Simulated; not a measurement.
# Ionisation potential and electron affinity of InSe (GaSe-type monolayer)

Wanted: ionisation potential and electron affinity of InSe (GaSe-type monolayer) from density functionals and G0W0.

Program: an electronic-structure code. Level of theory: density functionals and G0W0, plane waves, PAW, Coulomb interaction cut off across the vacuum. Results are calculated unless marked as measured.

Report form: the programs' logs are mostly left out.

**1. The starting structure**

The cell holds 4 atoms: 2 In and 2 Se. Its edges and angles: a = 4.085 Å, b = 4.085 Å, c = 33.900 Å, α = 90.0°, β = 90.0°, γ = 120.0°. Vacuum lies along c.

The structure was relaxed with PBE. The runs that relaxed it are not among those shown. The Coulomb interaction is cut off across the vacuum.

**2. PBE, 6×6×1 mesh**

The cheap functional maps the bands first; the places of the edges decide which points the dearer methods must see.

This step: DFT, PBE, plane waves, PAW; PAW set soft_1.

The input, input.yaml:

```yaml
crystal:
  lattice:
    - [4.0850824946, 0.0, 0.0]
    - [-2.0425412473, 3.5377852169, 0.0]
    - [0.0, 0.0, 33.9]
  atoms:
    - { symbol: In, position: [0.3333333333, 0.6666666667, 0.5416640231] }
    - { symbol: In, position: [0.3333333333, 0.6666666667, 0.4583359769] }
    - { symbol: Se, position: [0.6666666667, 0.3333333333, 0.5792476099] }
    - { symbol: Se, position: [0.6666666667, 0.3333333333, 0.4207523901] }
  periodic: [true, true, false]
kpoints:
  mp_grid: { grid: [6, 6, 1] }
  band_path:
    path:
      - [0, 0, 0]
      - [0.5, 0, 0]
      - [0.3333333333333, 0.3333333333333, 0]
      - [0, 0, 0]
    npoints: 10
hamiltonian:
  xc: pbe
  pseudopotentials: { kind: paw, paw: { folder: soft_1 } }
scf:
  occupations: { method: fermi_dirac, width: 0.02 }
  n_extra_bands: 5
output:
  eigenvalues: true
  forces: true
  stress: true
  write_density: true
  write_potential: true
  elf: true
  volumetric_format: npy
```

Run with:

```
$ dft run input.yaml --threads 2 --pin off --max-ram 73728MiB --backend cuda --events-out ev --progress --plain --runs-dir out --devices 1 --max-vram 13GiB
```

Run time: 14 s. Hardware: 1 × NVIDIA H100 80GB HBM3 (shared by 6 runs) with 2 threads of AMD EPYC 7R13 (Zen 3), shared host; peak memory 1.2 GiB.

This step gave:

* filled bands: 29
* gap: 1.397 eV
* valence top at: k = (0.150, 0.000, 0.000)
* conduction bottom at: Γ
* least direct gap: 1.466 eV
* cell height: 33.9 Å
* thickness between outer atoms: 5.373 Å
* ionisation potential (top face): 5.933 eV
* electron affinity (top face): 4.536 eV

The gap is indirect, with the least direct gap 0.07 eV higher.

Table of planar mean of the electrostatic potential energy by height above the sheet's middle:

```tsv
height above the sheet's middle (Å)	planar mean of the electrostatic potential energy (eV)
-6.5	-5.8e-4
-6.0	-0.00241
-5.5	-0.00990
-5.0	-0.0424
-4.5	-0.180
-4.0	-0.788
-3.5	-3.45
-3.0	-6.14
-2.5	-7.72
-2.0	-11.7
-1.5	-11.9
-1.0	-9.96
-0.5	-4.85
0.0	-2.79
0.5	-4.85
1.0	-9.96
1.5	-11.9
2.0	-11.7
2.5	-7.72
3.0	-6.14
3.5	-3.45
4.0	-0.788
4.5	-0.180
5.0	-0.0424
5.5	-0.00990
6.0	-0.00241
6.5	-5.8e-4
```

**3. r2SCAN, 6×6×1 mesh**

The meta-GGA depends on the orbitals through the kinetic-energy density, which usually opens the gap somewhat.

This step: DFT, r2SCAN, plane waves, PAW; PAW set soft_1.

input.yaml, the sections that differ from step 2:

```yaml
kpoints:
  mp_grid: { grid: [6, 6, 1] }
  band_path:
    path:
      - [0.0, 0.0, 0.0]
      - [0.5, 0.0, 0.0]
      - [0.3333333333, 0.3333333333, 0.0]
      - [0.15, 0.0, 0.0]
    npoints: 1
hamiltonian:
  xc: r2scan
  pseudopotentials: { kind: paw, paw: { folder: soft_1 } }
scf:
  occupations: { method: fixed }
  n_extra_bands: 5
# crystal, output: as in step 2
```

It took 9.8 s on 1 × NVIDIA H100 80GB HBM3 (shared by 6 runs) with 2 threads; peak memory 1.6 GiB.

Numbers from this step:

* gap: 1.801 eV
* valence top at: k = (0.150, 0.000, 0.000)
* conduction bottom at: Γ
* least direct gap: 1.854 eV
* cell height: 33.9 Å
* thickness between outer atoms: 5.373 Å
* ionisation potential (top face): 6.232 eV
* electron affinity (top face): 4.431 eV

The gap stands +0.40 eV against PBE.

**4. HSE06, 6×6×1 mesh**

The screened hybrid is the usual rung above semilocal functionals: a quarter of exact exchange, cut off beyond a few ångström.

This step: DFT, HSE06, plane waves, PAW; PAW set soft_1.

Edit input.yaml of step 3 so:

```diff
@@ -21,3 +21,3 @@
 hamiltonian:
-  xc: r2scan
+  xc: hse06
   pseudopotentials: { kind: paw, paw: { folder: soft_1 } }
@@ -26,9 +26,4 @@
   n_extra_bands: 5
+  convergence: { dr2_threshold: 1.0e-10 }
 output:
   eigenvalues: true
-  forces: true
-  stress: true
-  write_density: true
-  write_potential: true
-  elf: true
-  volumetric_format: npy
```

Run time: 26 s. Hardware: 1 × NVIDIA H100 80GB HBM3 (shared by 6 runs) with 2 threads; peak memory 1.7 GiB.

This step gave:

```
gap                             : 2.145 eV
valence top at                  : k = (0.150, 0.000, 0.000)
conduction bottom at            : Γ
least direct gap                : 2.198 eV
ionisation potential (top face) : 6.473 eV
electron affinity (top face)    : 4.328 eV
```

The gap stands +0.75 eV against PBE.

**5. PBE0, 6×6×1 mesh**

PBE0 keeps its quarter of exact exchange at all distances, which suits crystals with ε∞ near 4 best.

This step: DFT, PBE0, plane waves, PAW; PAW set soft_1.

Edit input.yaml of step 4 so:

```diff
@@ -21,3 +21,3 @@
 hamiltonian:
-  xc: hse06
+  xc: pbe0
   pseudopotentials: { kind: paw, paw: { folder: soft_1 } }
@@ -26,4 +26,7 @@
   n_extra_bands: 5
-  convergence: { dr2_threshold: 1.0e-10 }
 output:
   eigenvalues: true
+  write_density: true
+  write_potential: true
+  elf: true
+  volumetric_format: npy
```

It took 30 s on 1 × NVIDIA H100 80GB HBM3 (shared by 6 runs) with 2 threads; peak memory 1.8 GiB.

Numbers from this step:

| Quantity | Value |
| --- | --- |
| gap | 2.791 eV |
| valence top at | k = (0.150, 0.000, 0.000) |
| conduction bottom at | Γ |
| least direct gap | 2.846 eV |
| ionisation potential (top face) | 6.824 eV |
| electron affinity (top face) | 4.033 eV |

The gap stands +1.39 eV against PBE.

**6. G0W0@PBE, 239 bands, 6×6×1 mesh**

G0W0 replaces the xc potential by the self-energy, built once from these orbitals. Only a window of levels is corrected, while the sums run over the empty bands that the input names. This step takes PAW set soft_1 files.

This step: G0W0 on PBE, plane waves, PAW; PAW set soft_1.

The input, input.yaml:

```yaml
crystal:
  lattice:
    - [4.0850824946, 0.0, 0.0]
    - [-2.0425412473, 3.5377852169, 0.0]
    - [0.0, 0.0, 33.9]
  atoms:
    - { symbol: In, position: [0.3333333333, 0.6666666667, 0.5416640231] }
    - { symbol: In, position: [0.3333333333, 0.6666666667, 0.4583359769] }
    - { symbol: Se, position: [0.6666666667, 0.3333333333, 0.5792476099] }
    - { symbol: Se, position: [0.6666666667, 0.3333333333, 0.4207523901] }
  periodic: [true, true, false]
kpoints:
  mp_grid: { grid: [6, 6, 1] }
hamiltonian:
  xc: pbe
  pseudopotentials: { kind: paw, paw: { folder: soft_1 } }
scf:
  occupations: { method: fixed }
gw:
  n_empty_bands: 210
  ecut_chi: 33.0
  qp_bands: [v2, c2]
  qp_kpoints: band_edges
  screening: { model: contour_deformation }
```

It took 14 s on 1 × NVIDIA H100 80GB HBM3 (shared by 6 runs) with 2 threads; peak memory 1.5 GiB; 14 s of CPU time.

Numbers from this step:

* bands summed: 239
* plane waves in the screening matrix: 181
* G0W0 gap on the mesh: 2.552 eV
* k of the valence top: 0, 0.1667, 0
* k of the conduction bottom: 0, 0, 0
* starting gap on the mesh: 1.400 eV
* least direct G0W0 gap on the computed points: 2.638 eV

The gap on the mesh goes from 1.40 eV to 2.55 eV, a correction of +1.15 eV. Between the two edge states, bare exchange in place of the xc potential would open the gap by 5.16 eV, and correlation takes back 4.00 eV.

**7. G0W0@PBE, 625 bands, 6×6×1 mesh**

Bands and screening cutoff are moved together, since each hides the error of the other.

Edit input.yaml of step 6 so:

```diff
@@ -19,4 +19,4 @@
 gw:
-  n_empty_bands: 210
-  ecut_chi: 33.0
+  n_empty_bands: 596
+  ecut_chi: 66.0
   qp_bands: [v2, c2]
```

The job ended after 47 s (1 × NVIDIA H100 80GB HBM3 (shared by 6 runs) with 2 threads; peak memory 2.5 GiB; 60 s of CPU time).

This step gave:

- bands summed: 625
- plane waves in the screening matrix: 615
- G0W0 gap on the mesh: 2.566 eV
- k of the valence top: 0, 0.1667, 0
- k of the conduction bottom: 0, 0, 0
- starting gap on the mesh: 1.400 eV
- least direct G0W0 gap on the computed points: 2.629 eV

Against the run with 6×6×1 mesh, 210 empty bands, screening to 33 eV, PAW set soft_1 files, the gap moves by +0.014 eV.

**8. G0W0@PBE, 1312 bands, 6×6×1 mesh**

Edit input.yaml of step 7 so:

```diff
@@ -18,5 +18,6 @@
   occupations: { method: fixed }
+  convergence: { dr2_threshold: 1.0e-10 }
 gw:
-  n_empty_bands: 596
-  ecut_chi: 66.0
+  n_empty_bands: 1283
+  ecut_chi: 110.0
   qp_bands: [v2, c2]
```

Wall time 1.8 min (1 × NVIDIA H100 80GB HBM3 (shared by 6 runs) with 2 threads); peak memory 4.8 GiB; 2.1 min of CPU time.

Numbers from this step:

- bands summed: 1312
- plane waves in the screening matrix: 1317
- G0W0 gap on the mesh: 2.575 eV
- k of the valence top: 0, 0.1667, 0
- k of the conduction bottom: 0, 0, 0
- starting gap on the mesh: 1.400 eV
- least direct G0W0 gap on the computed points: 2.630 eV

Against the run with 6×6×1 mesh, 596 empty bands, screening to 66 eV, PAW set soft_1 files, the gap moves by +0.008 eV.

**9. Edges on one scale**

Energies in eV below the vacuum level of the top face. Times are wall times on 1 × NVIDIA H100 80GB HBM3 (shared by 6 runs) with 2 threads of AMD EPYC 7R13 (Zen 3), shared host, good to a factor of about two.

```tsv
level	mesh	ionisation potential	electron affinity	difference	time
PBE	6×6×1	5.93	4.54	1.40	14 s
r2SCAN	6×6×1	6.23	4.43	1.80	9.8 s
HSE06	6×6×1	6.47	4.33	2.15	26 s
PBE0	6×6×1	6.82	4.03	2.79	30 s
G0W0@PBE, 239 bands	6×6×1	6.28	3.72	2.55	14 s
G0W0@PBE, 625 bands	6×6×1	6.57	4.01	2.57	47 s
G0W0@PBE, 1312 bands	6×6×1	6.76	4.19	2.57	1.8 min
```

**10. Summary of results**

```
PBE                                            : IP 5.93 eV, EA 4.54 eV
r2SCAN                                         : IP 6.23 eV, EA 4.43 eV
HSE06                                          : IP 6.47 eV, EA 4.33 eV
PBE0                                           : IP 6.82 eV, EA 4.03 eV
G0W0@PBE, 1312 bands (short of the band limit) : IP 6.76 eV, EA 4.19 eV
estimated G0W0 limit                           : IP 6.94 eV, EA 4.35 eV
known limits                                   : not at the basis limit; coarse mesh for a sheet; no spin-orbit coupling
```

In words: From 239 to 1312 bands the ionisation potential grows by +0.49 eV while the gap changes by +0.02 eV. A line in one over the bands estimates limits of 6.94 eV and 4.35 eV; the pair below gives 6.76 eV for the first, so the estimate is still climbing and is likely low. Against PBE, G0W0 at that limit moves the valence edge by −1.00 eV and the conduction edge by +0.18 eV. Absolute G0W0 levels, the valence edge above all, usually converge more slowly with bands than the gap, and all values hold for this one mesh. The mesh in the plane is coarse for a sheet; gap and any exciton binding can still move on denser ones. The many-body steps are scalar-relativistic: spin-orbit coupling is not in them.

[Paths, hosts, dates, memory and timing lines, banners, echoed tables and standing remarks are left out of the program output.]

[Logs are printed without paths, hosts, clocks, repeated set-up lines and the standing remarks that a program may print on its own settings, such as how far it seeks lower states.]

[Runs of the session that timed out or met a known fault of the program may be left out.]

[Cells called generated may have been cut or substituted from an entry of the Crystallography Open Database or the Materials Project.]

[Hosts, paths, dates, database ids (printed as entryN), source tags and the programs' standing remarks are cut or masked in the printed files.]
